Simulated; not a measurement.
**How the smearing shapes the phonons of Pb-Y-Pb stack of (100) layers**

Wanted: frequencies of Pb-Y-Pb stack of (100) layers solved wavevector by wavevector at several smearings. The first relaxation steps of the session are not shown, so no cell shown is the starting entry, unless a step says so.

Calculated with an electronic-structure code; DFT PBEsol, scalar-relativistic, plane waves, PAW; PAW set soft_1.

## Step 1: The cell after earlier relaxation steps

The cell holds 3 atoms: 2 Pb and 1 Y. Cell: a = 3.303 Å, b = 3.303 Å, c = 33.991 Å, α = 90.0°, β = 90.0°, γ = 90.0°. Vacuum lies along c.

## Step 2: Tight relaxation

Phonons are second derivatives about the minimum, so the remaining forces must be small: the thresholds are tightened. Earlier relaxation steps are not shown.

Input file input.yaml:

```yaml
crystal:
  lattice:
    - [3.3026202933, 0.0, 0.0]
    - [0.0, 3.3026202933, 0.0]
    - [0.0, 0.0, 33.9914332642]
  atoms:
    - { symbol: Pb, position: [0.0, 0.0, 0.1640368323] }
    - { symbol: "Y", position: [0.5, 0.5, 0.2367614198] }
    - { symbol: Pb, position: [0.0, 0.0, 0.3094860072] }
  periodic: [true, true, false]
kpoints:
  mp_grid: { grid: [8, 8, 1] }
hamiltonian:
  xc: pbesol
  pseudopotentials: { kind: paw, paw: { folder: soft_1 }, xc_functional: pbe }
scf:
  occupations: { method: methfessel_paxton, width: 0.2 }
output:
  forces: true
  stress: true
  eigenvalues: true
  write_density: true
  write_potential: true
  elf: true
  volumetric_format: npy
relax:
  adjacent_minimum: "off"
  f_tol: 0.001
  max_steps: 60
  cell: { stress_2d_tol: 0.002 }
```

Launch:

```
$ dft run input.yaml --threads 4 --pin off --max-ram 12288MiB --backend cpu --events-out ev --progress --plain --runs-dir out
```

Numbers of over 12 decimals in the logs are rounded to 6 here.

Output:

```text
[the first part of the log is left out]
  E_vpaw       = -585.982272  (= ΣTr[D̂ρ^β])
  E_aug_tail   = 0.000006  (compensation charges beyond the density's cutoff)
  E_ewald      = 34960.758743
  E_core_change = 0.273114  (= ΣΔE_core)
  E_smearing   = -0.004363  (= −TS)
  E_closure    = -0.000000  (closes the sum)
  Σ components = -27309.506499   (vs F -27309.506499, Δ=0.00e0)
--- Forces (eV/Å), atoms counted from 1 ---
  atom   1  Pb     0.00000000    -0.00000000     0.00007718
  atom   2  Y     -0.00000000     0.00000000     0.00000000
  atom   3  Pb    -0.00000000     0.00000000    -0.00007718
  max |Σ_I F_I| component: 7.89e-31 eV/Å
--- 2D stress c σ (N/m, compression-positive) ---
        0.000795      -0.000000      -0.000000
       -0.000000       0.000795       0.000000
       -0.000000       0.000000       0.000000
  P = ½ c Tr σ = 0.0008 N/m
--- Band table (eV; the first three rows and the last of 15) ---
  k-point 0: bands = ["-47.2185", "-27.3435", "-26.9355", "-26.9355", "-21.4127", "-21.4121", "-21.1182", "-21.1117", "-20.9368", "-20.9367", "-20.9348", "-20.9348", "-20.9298", "-20.9298", "-14.7797", "-14.3976", "-8.0773", "-5.7130", "-4.8915", "-4.2723", "-1.7983 (-1.7983°)", "-1.7983 (-1.7983°)", "-0.6976", "-0.4061"]
  k-point 1: bands = ["-47.2098", "-27.3305", "-27.0370", "-26.9267", "-21.3728", "-21.3724", "-21.0927", "-21.0871", "-20.9568", "-20.9566", "-20.9563", "-20.9560", "-20.9324", "-20.9284", "-14.5609", "-14.2213", "-7.7832", "-5.6499", "-4.7451", "-4.0908", "-2.5848", "-1.6494 (-1.6494°)", "-1.5540", "-0.3059"]
  k-point 2: bands = ["-47.1885", "-27.2990", "-27.2740", "-26.9054", "-21.3002", "-21.2997", "-21.0186", "-21.0138", "-21.0074", "-21.0044", "-21.0029", "-21.0003", "-20.9268", "-20.9251", "-13.9235", "-13.7044", "-7.0127", "-5.6627", "-5.1751", "-4.3433", "-4.1492", "-2.3767", "-1.2631", "-1.0348"]
  k-point 14: bands = ["-47.0997", "-27.4961", "-27.4961", "-27.1728", "-21.2583", "-21.2441", "-21.0818", "-21.0818", "-21.0667", "-21.0667", "-20.8632", "-20.8541", "-20.7622", "-20.7622", "-10.5310", "-10.1586", "-6.5802", "-6.5802", "-5.7646", "-5.7451", "-5.7451", "-2.9953", "-1.7230", "-1.7230"]
  ° read free of the cell's end (the report's vacuum.weakly_bound_levels)
--- Relaxed structure (4 steps of the walk, 4 accepted, 1 SCFs on fresh bases) ---
  F+E_penalty+E_count = -27309.50649910 eV   max|allowed force component| = 7.718e-5 eV/Å   (the final SCF, on the basis selected at the relaxed cell)
  cell:  # Å, volume = 370.4030 Å³
    - [3.301053, 0, 0]
    - [0, 3.301053, 0]
    - [0, 0, 33.9914332642]
  atoms:
    - { symbol: Pb, position: [0, 0, 0.164433] }
    - { symbol: Y, position: [0.5, 0.5, 0.236761] }
    - { symbol: Pb, position: [0, 0, 0.309089] }
```

It took 16 s on 4 threads of Arm Neoverse V1, shared host; peak memory 0.74 GiB.

Step by step:

```csv
step,energy less that of the first step (eV),largest force component (eV/Å),volume (Å³)
1,0.0000,0.0317,370.75
2,-0.0005,0.0020,370.30
3,-0.0005,0.0001,370.38
4,-0.0005,0.0001,370.40
5,-0.0005,0.0001,370.40
```

The log counts 1 steps on a newly chosen plane-wave basis, not all of them marked here; energy and pressure can jump at such steps.

```csv
cell as run,before,after,change
a (Å),3.303,3.301,-0.0 %
b (Å),3.303,3.301,-0.0 %
```

The atoms that moved most (Å, along periodic axes as changes of fractional coordinates times the final cell, across vacuum about the mean position):

```csv
atom,dx,dy,dz,length
Pb1,0.000,0.000,0.013,0.013
Pb3,0.000,0.000,-0.013,0.013
```

Final coordinates:

```cif
data_structure
_symmetry_space_group_name_H-M 'P 1'
_symmetry_Int_Tables_number 1
_cell_length_a 3.3011
_cell_length_b 3.3011
_cell_length_c 33.9914
_cell_angle_alpha 90.000
_cell_angle_beta 90.000
_cell_angle_gamma 90.000
_cell_volume 370.40
loop_
_atom_site_label
_atom_site_type_symbol
_atom_site_fract_x
_atom_site_fract_y
_atom_site_fract_z
_atom_site_occupancy
Pb1 Pb 0.00000 0.00000 0.16443 1
Y2 Y 0.50000 0.50000 0.23676 1
Pb3 Pb 0.00000 0.00000 0.30909 1
```

This step gave:

* metallic on mesh: yes
* gap on the k-mesh: 0 eV

ELF in the ca plane at fractional y = 0.000, with atoms of Pb within 0.2 Å of it. It is the smooth field of the valence electrons, not physical close to the nuclei.

Ten even steps from '0' (0.00) to '9' (0.60), each cell a mean:
```
00000001369987201557999996651037899631000000
00000000247987655667876787565567897420000000
00000000124677666567643467656667764200000000
00000000001345555567521257655555431000000000
00000000001234445567421257654444321000000000
00000000013566655567532367655566642100000000
00000000136887766667754677666677885310000000
00000001368987423657887887552257898520000000
00000001379986100557999996640027899631000000
```
Columns run along c (16.0 Å, from fractional 0.00 to 0.47 of the cell), rows up along a (3.3 Å). Atoms in or near the plane, at fractional coordinates: Pb at (0.16, 0.00), Pb at (0.31, 0.00).

Electrostatic potential energy in the ca plane at fractional y = 0.000, with atoms of Pb within 0.2 Å of it. With pseudopotentials it is smooth inside the atoms' cores, unlike the true potential.

Values in eV, 5 rows by 16 columns, each cell a mean:
```
  0   0   0   0 -12 -43 -27  -2  -2 -15 -44 -24  -1   0   0   0
  0   0   0   0  -3 -17  -8  -4  -4  -5 -17  -7  -1   0   0   0
  0   0   0   0  -2  -5  -4  -5  -6  -3  -5  -3   0   0   0   0
  0   0   0   0  -5 -27 -13  -3  -4  -7 -28 -11  -1   0   0   0
  0   0   0  -1 -14 -43 -30  -2  -1 -18 -43 -27  -1   0   0   0
```
Columns run along c (16.0 Å, from fractional 0.00 to 0.47 of the cell; values clipped at the 3rd and 97th percentile), rows up along a (3.3 Å). Atoms in or near the plane, at fractional coordinates: Pb at (0.16, 0.00), Pb at (0.31, 0.00).

Valence density in the ca plane at fractional y = 0.000, with atoms of Pb within 0.2 Å of it. It is the smooth field of the valence electrons, not physical close to the nuclei.

Ten steps, logarithmic in the rise over the least value, from '0' (0.0 e/Å³) to '9' (7.6 e/Å³), each cell a mean:
```
00000000000236899742211123579986310000000000
00000000000135777532211122367764210000000000
00000000000123454322211122234543100000000000
00000000000012232222111112222221100000000000
00000000000011222222111112222221100000000000
00000000000012333322111122233332100000000000
00000000000124566432211122356653210000000000
00000000000136888642211122478875310000000000
00000000000247999743211123589986310000000000
```
Columns run along c (16.0 Å, from fractional 0.00 to 0.47 of the cell), rows up along a (3.3 Å). Atoms in or near the plane, at fractional coordinates: Pb at (0.16, 0.00), Pb at (0.31, 0.00).

## Step 3: Phonons along a line: Fermi–Dirac smearing of 0.1 eV

Each wavevector is solved by itself, so no interpolation smooths a dip of the branch.

Input file input.yaml:

```yaml
crystal:
  lattice:
    - [3.3010531962, 0.0, 0.0]
    - [0.0, 3.3010531962, 0.0]
    - [0.0, 0.0, 33.9914332642]
  atoms:
    - { symbol: Pb, position: [0.0, 0.0, 0.1644333616] }
    - { symbol: "Y", position: [0.5, 0.5, 0.2367614198] }
    - { symbol: Pb, position: [0.0, 0.0, 0.3090894779] }
  periodic: [true, true, false]
kpoints:
  mp_grid: { grid: [12, 12, 1] }
hamiltonian:
  xc: pbesol
  pseudopotentials: { kind: paw, paw: { folder: soft_1 }, xc_functional: pbe }
scf:
  occupations: { method: fermi_dirac, width: 0.1 }
output:
  eigenvalues: true
phonons:
  method: dfpt
  qpoints:
    - [0, 0, 0]
    - [0.0, 0.083333333, 0.0]
    - [0.0, 0.166666667, 0.0]
    - [0.0, 0.25, 0.0]
    - [0.0, 0.333333333, 0.0]
    - [0.0, 0.416666667, 0.0]
    - [0.0, 0.5, 0.0]
```

Output:

```text
Warning: crystal.symmetry: narrowed to the stabiliser of the run's FFT grids — unitary ops 16 → 8. A phonons.method: dfpt run fills in the rows of the dynamical matrix that it does not solve by its symmetry operations, which is exact only for operations that map its FFT grids onto themselves: filled in by any other, the frequencies could depend on the order in which like atoms are typed, or, by more than the grids' own error, on where the crystal sits among the grids' points. Excluded: 8 operations. The run can therefore solve more perturbations, solve them on more k-points, or both, and cost more. [rest of the remark cut]
The run solves and reports these wavevectors of phonons.qpoints, in the list's order, at another value: [0.0, 0.083333333, 0.0] as [0.0, 0.083333, 0.0], [0.0, 0.166666667, 0.0] as [0.0, 0.166667, 0.0], [0.0, 0.333333333, 0.0] as [0.0, 0.333333, 0.0], [0.0, 0.416666667, 0.0] as [0.0, 0.416667, 0.0].
[...]
Crystal: 3 atoms, lattice volume = 370.403 Å³
Basis set: ecut = 420 eV, 7281 PW (Γ), exchange–correlation on 48×48×480 points (8 copies of the dense FFT grid, shifted against one another)
Bands: 24, of which v1, the nominal top of the filled ones, is band 20 counted from 1 (19 counted from 0)
Symmetry: 16 space group operations
k-points: 28 of 144 (irreducible under 8 space group operations)
[...]
SCF iter   1: F=—  HF=-27310.120887 eV  |F-HF|=—  |Δ(HF+E_count)|=         —  Δρ=1.08e-2  dr2=4.79e0  ethr=3.10e-3  ⟨swp⟩=12.8  Hψ=4911  notcnv=0
[...]
SCF iter  12: F=-27309.577917 eV  HF=-27309.577917 eV  |F-HF|=1.71e-10  |Δ(HF+E_count)|=   1.19e-9  Δρ=1.61e-8  dr2=5.10e-13  ethr=1.00e-12  ⟨swp⟩=13.5  Hψ=5252  notcnv=0
SCF 1 converged in 12 iterations: F = -27309.577917 eV  dr2 = 5.10e-13
[...]
NSCF: frozen V_eff on 28 k-points
WARN: eigensolver did not converge in 10 slots of this pass, the one above among them; of largest residual over every band (k=7): 1 band(s) unlocked (lowest unlocked band 23, counted from 0; max residual 9.25e-4 eV among the unlocked bands, 9.25e-4 eV over every band); of lowest unlocked band (k=0): band 23
[...]
DFPT response loops at q = (0, 0, 0) (fractional): preconditioner auto → none (partly filled bands, converged f_vac=0.722); β = 0.50; Broyden in place of MSR1
[...]
SCF converged after 12 iterations
Free energy (F): -27309.577917 eV
[...]
Internal energy: -27309.489831 eV  (E = F + TS)
E sigma→0 (E₀):  -27309.533874 eV
Entropy (-TS):   -0.088085 eV (-29.362 meV/atom)
Fermi energy:    -4.708118 eV
[...]
--- Band table (eV; the first three rows and the last of 28) ---
  k-point 0: bands = [... 16 lower, -8.0630, -5.6858, -4.8863, -4.2519, -1.7735 (-1.7735°), -1.7735 (-1.7735°), -0.6862, -0.4014]
  k-point 1: bands = [... 16 lower, -7.9299, -5.6547, -4.8102, -4.1641, -2.1366, -1.7065 (-1.7065°), -0.9468, -0.3279]
  k-point 2: bands = [... 16 lower, -7.5527, -5.5950, -4.6880, -3.9999, -3.0823, -2.1256, -1.5172, -0.4362]
  k-point 27: bands = [... 16 lower, -6.5396, -6.5396, -5.7559, -5.6968, -5.6968, -2.9563, -1.6948, -1.6948]
  ° read free of the cell's end (the report's vacuum.weakly_bound_levels)
--- Phonons (Γ-DFPT): 6 representative perturbations + reference (Σ response iterations 27) ---
  ASR residual: 2.140e-4 → 0.000e0 eV/Å²; symmetrization residual: 6.844e-6 eV/Å²
  The last average, over the group as it would stand without the narrowing to the FFT grids, took up to 9.792e-7 eV/Å² of the zone centre's force constants
  ASR residual per site (eV/Å²): 1.92e-5 2.14e-4 1.78e-5
  Γ frequencies (cm⁻¹): 0.00 0.00 0.00 39.87 39.87 56.01 95.37 95.37 115.76
  non-analytic LO–TO correction: not included (Born effective charges unavailable; polar crystals: no LO–TO splitting at Γ)
--- Phonons (arbitrary-q DFPT): 7 explicit q-points ---
  q = [0, 0, 0] (of the zone-centre solve; hermiticity 3.79e-6, symmetrization 8.95e-12, taken by the last average 2.71e-7): -0.00 0.00 0.00 39.87 39.87 56.01 95.37 95.37 115.76
  q = [0, 0.083333, 0] (9 solved perturbations on 84 of 144 k-point pairs; hermiticity 4.02e-6, symmetrization 6.66e-9, taken by the last average 4.73e-7): 5.15 10.93 23.90 40.49 44.80 56.43 93.17 100.85 115.80
[...]
sum rule: each row above includes the acoustic sum rule's correction from the zone centre's row sums; it moved no ω² by more than (0.81 cm⁻¹)²
```

The job ended after 20 min (4 threads; peak memory 2.2 GiB; 77 min of CPU time).

In the SCF lines HF is the Harris–Foulkes energy and dr2 the Hartree energy of the density residual, in eV; the loop may stop once dr2 is under the threshold and the program's other checks hold. Hψ counts applications of the Hamiltonian.

Each wavevector solved by linear response. Frequency against |q| along the line; 7 of 9 lines:

```csv
|q| along the line (Å⁻¹),mode 1 (cm⁻¹),mode 2 (cm⁻¹),mode 3 (cm⁻¹),mode 4 (cm⁻¹),mode 5 (cm⁻¹),mode 6 (cm⁻¹),mode 7 (cm⁻¹)
0.000,0,0,0,39.9,39.9,56.0,95.4
0.159,5.15,10.9,23.9,40.5,44.8,56.4,93.2
0.317,13.5,20.1,41.1,43.6,52.6,57.3,87.5
0.476,17.4,26.8,41.2,47.8,56.0,66.1,80.3
0.634,12.3,32.8,40.4,42.6,53.4,73.3,75.2
0.793,8.5,31.1,37.1,40.7,47.1,68.2,78.0
0.952,18.9,34.9,37.4,39.2,39.3,66.9,76.5
```

[end of part 1 of 2]

[Logs are printed without paths, hosts, clocks, repeated set-up lines and the standing remarks that a program may print on its own settings, such as how far it seeks lower states.]

[Hosts, paths, dates, database ids (printed as entryN), source tags and the programs' standing remarks are cut or masked in the printed files.]
